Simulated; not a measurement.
# InAs monolayer: modes against uniaxial strain along the armchair direction, normal to a, with the width clamped, part 3 of 3

Aim: how do the optical modes of InAs monolayer shift and split under this strain?

DFT PBE, scalar-relativistic, plane waves, PAW; PAW set soft_1.

So far, highest optical mode at the zone centre (no LO-TO term) (cm⁻¹): step 4 (zone-centre response at rest) 222; step 6 (strain 5 %) 206.

## 7. Relaxation of a member: uniaxial strain of -3 % along the armchair direction, normal to a, with the width clamped

The cell takes a uniaxial strain of -3 % along the armchair direction, normal to a, with the width clamped. The cell is held, and the atoms relax in it.

input.yaml

```yaml
crystal:
  lattice:
    - [4.3608525698, 0.0, 0.0]
    - [-2.1804262849, 3.6633108343, 0.0]
    - [0.0, 0.0, 25.0]
  atoms:
    - { symbol: In, position: [0.3320047504, 0.6640095009, 0.4136778374] }
    - { symbol: As, position: [0.6679952496, 0.3359904991, 0.3863221626] }
  periodic: [true, true, false]
kpoints:
  mp_grid: { grid: [9, 9, 1] }
hamiltonian:
  xc: pbe
  pseudopotentials: { kind: paw, paw: { folder: soft_1 } }
scf:
  occupations: { method: gaussian, width: 0.02 }
output:
  forces: true
  stress: true
  eigenvalues: true
relax:
  adjacent_minimum: "off"
  f_tol: 0.001
  max_steps: 60
```

On the command line:

```bash
dft run input.yaml --threads 8 --pin off --max-ram 16384MiB --backend cpu --events-out ev --progress --plain --runs-dir out
```

Numbers of over 12 decimals in the logs are rounded to 6 here.

Log:

```text
[...]
Crystal: 2 atoms, lattice volume = 399.379 Å³
Basis set: ecut = 420 eV, 7809 PW (Γ), exchange–correlation on 60×60×360 points (8 copies of the dense FFT grid, shifted against one another)
Bands: 18, of which v1, the nominal top of the filled ones, is band 14 counted from 1 (13 counted from 0)
Symmetry: 2 space group operations
[...]
° read free of the cell's end (the report's vacuum.weakly_bound_levels)
--- Relaxed structure (4 steps of the walk, 4 accepted, 0 SCFs on fresh bases) ---
  F+E_penalty+E_count = -10453.72264211 eV   max|allowed force component| = 5.101e-4 eV/Å
  cell:  # Å, volume = 399.3790 Å³
    - [4.3608525698, 0.0, 0.0]
    - [-2.1804262849, 3.6633108343, 0.0]
    - [0.0, 0.0, 25.0]
  atoms:
    - { symbol: In, position: [0.331273, 0.662546, 0.413979] }
    - { symbol: As, position: [0.668727, 0.337454, 0.386021] }
[key lines of the parts left out:]
SCF converged after 4 iterations
Free energy (F): -10453.722642 eV
Fermi energy:    -4.370280 eV
P = ½ c Tr σ = 0.8310 N/m
```

Wall time 5.9 s (8 threads of INTEL XEON PLATINUM 8581C at 2.30GHz (Emerald Rapids), shared host); peak memory 0.99 GiB.

Step by step:

```tsv
step	energy less that of the first step (eV)	largest force component (eV/Å)
1	0.0000	0.1009
2	-0.0008	0.0350
3	-0.0008	0.0005
4	-0.0008	0.0005
```

The run keeps the 2 symmetry operations that it works with, so distortions that break them were not tested.

Final coordinates:

```
In As
1.0
     4.36085    0.00000    0.00000
    -2.18043    3.66331    0.00000
     0.00000    0.00000   25.00000
In As
1 1
Direct
  0.33127 0.66255 0.41398
  0.66873 0.33745 0.38602
```

Numbers from this step:

| Quantity | Value |
| --- | --- |
| gap on the k-mesh | 0.8367 eV |
| area per atom | 7.988 Å² |

The largest force component left is 0.51 meV/Å.

## 8. Zone-centre modes of the member: uniaxial strain of -3 % along the armchair direction, normal to a, with the width clamped

The zone-centre modes follow for uniaxial strain of -3 % along the armchair direction, normal to a, with the width clamped.

input.yaml, the sections that differ from step 7:

```yaml
crystal:
  lattice:
    - [4.3608525698, 0.0, 0.0]
    - [-2.1804262849, 3.6633108343, 0.0]
    - [0.0, 0.0, 25.0]
  atoms:
    - { symbol: In, position: [0.3312729368, 0.6625458736, 0.4139788455] }
    - { symbol: As, position: [0.6687270632, 0.3374541264, 0.3860211545] }
  periodic: [true, true, false]
scf:
  occupations: { method: fixed }
output:
  eigenvalues: true
phonons:
  method: dfpt
# kpoints, hamiltonian: as in step 7
# relax: removed
```

Log:

```text
[...]
Crystal: 2 atoms, lattice volume = 399.379 Å³
Basis set: ecut = 420 eV, 7809 PW (Γ), exchange–correlation on 60×60×360 points (8 copies of the dense FFT grid, shifted against one another)
Bands: 18, of which v1, the nominal top of the filled ones, is band 14 counted from 1 (13 counted from 0)
Symmetry: 2 space group operations
k-points: 25 of 81 (time reversal used)
[...]
k-point 2: bands = [... 10 lower, -15.0342, -8.0611, -6.1646, -5.6564, -2.7313, -1.6655 (-1.6655°), -0.0940, 0.3435]
  k-point 24: bands = [... 10 lower, -14.4957, -9.4605, -6.7869, -5.6227, -2.7554, -0.1713 (-0.1713°), 0.0298, 0.9608]
  ° read free of the cell's end (the report's vacuum.weakly_bound_levels)
[...]
ASR residual: 9.539e-5 → 0.000e0 eV/Å²; symmetrization residual: 4.190e-5 eV/Å²
  ASR residual per site (eV/Å²): 4.03e-5 9.54e-5
  Γ frequencies (cm⁻¹): 0.00 0.00 0.00 125.68 231.82 231.86
[...]
[key lines of the parts left out:]
SCF converged after 11 iterations
Free energy (F): -10453.722642 eV
Fermi energy:    -4.788628 eV
```

Run time: 12 s. Hardware: 8 threads; peak memory 1.4 GiB.

This step gave:

```yaml
sum_rule_residual_before_enforcement: 9.54e-5 eV/Å²
highest_optical_mode_at_the_zone_centre_no_lo_to_term: 231.9 cm⁻¹
lowest_optical_zone_centre_mode: 125.7 cm⁻¹
```

Without the LO-TO term. Patterns of degenerate modes are one choice out of their space. Modes at Γ, with each element's share of the kinetic energy:

```tsv
mode	frequency (cm⁻¹)	symmetry	In %	As %
1	0.0	acoustic	61	39
2	0.0	acoustic	61	39
3	0.0	acoustic	61	39
4	125.7	A'	39	61
5	231.8	A'	39	61
6	231.9	A''	39	61
```

The lowest optical mode is real, 126 cm⁻¹, and the highest lies at 231.9 cm⁻¹.

For the highest optical mode at the zone centre (no LO-TO term), step 4 gave 222 cm⁻¹; this run, with strain -3 %, gives 232 cm⁻¹ (+4 %).

## 9. The series together

The members are set side by side, also those not shown above.

Energies are extrapolated to zero smearing, and E0 is that at rest; the cell is clamped and the atoms are relaxed. State of the crystal along the series:

```tsv
strain (%)	E - E0 (meV/atom)	gap on mesh (eV)
-3	8.902	0.8367
-2	3.933	0.8274
-1	0.9789	0.8147
0	0	0.7909
1	0.9474	0.6917
2	3.766	0.5953
3	8.397	0.5022
4	14.76	0.4126
5	22.8	0.3271
```

Optical modes are counted from below at rest and tracked from member to member by their patterns, and modes that stay within 0.3 cm⁻¹ of each other stand once; labels, where given, are those at rest, then, where named, those of the strained cell; the cell is clamped and the atoms are relaxed. Optical modes along the series:

```tsv
strain (%)	optical mode 1 A1 to A' (cm⁻¹)	optical mode 2 E to A' single part (cm⁻¹)	optical mode 3 E to A'' single part (cm⁻¹)
-3	125.7	231.8	231.9
-2	123.6	229.1	228.8
-1	121.7	225.9	225.7
0	120	222.5	222.5
1	118.4	218.8	219.2
2	117	214.7	216
3	115.7	210.4	212.7
4	114.7	205.8	209.4
5	113.7	201	206.1
```

Value and slope at zero strain of a cubic (a lower polynomial where under five rows exist) through the rows within 2 % of rest. Slopes at rest:

```tsv
mode	frequency (cm⁻¹)	shift per percent of strain (cm⁻¹)
optical mode 1 A1 to A'	120	-1.66
optical mode 2 E to A' single part	222.5	-3.59
optical mode 3 E to A'' single part	222.5	-3.22
```

## 10. Summary of results

- members: 9
- highest optical mode at the zone centre (no LO-TO term), at rest: 222.5 cm⁻¹
- optical mode 1 A1 to A', shift per percent: -1.66 cm⁻¹
- optical mode 2 E to A' single part, shift per percent: -3.59 cm⁻¹
- optical mode 3 E to A'' single part, shift per percent: -3.22 cm⁻¹

The strain lowers the symmetry: the level at 222.5 cm⁻¹ splits, into 201.0 and 206.1 cm⁻¹ at +5 %. The fastest shift in the table of slopes is -3.6 cm⁻¹ for each percent (optical mode 2 E to A' single part). The width is clamped, so the contraction across the strain that a free sheet shows is left out. These are harmonic frequencies at zero temperature: anharmonic shifts, linewidths and thermal expansion are left out. The starting cell was built on a prototype and not taken from a measurement. Only the zone centre was solved, so an instability at another wavevector cannot show here. In a sheet the LO-TO splitting vanishes at the zone centre, so no such term is missing here.

[Logs are printed without paths, hosts, clocks, repeated set-up lines and the standing remarks that a program may print on its own settings, such as how far it seeks lower states.]

[Hosts, paths, dates, database ids (printed as entryN), source tags and the programs' standing remarks are cut or masked in the printed files.]
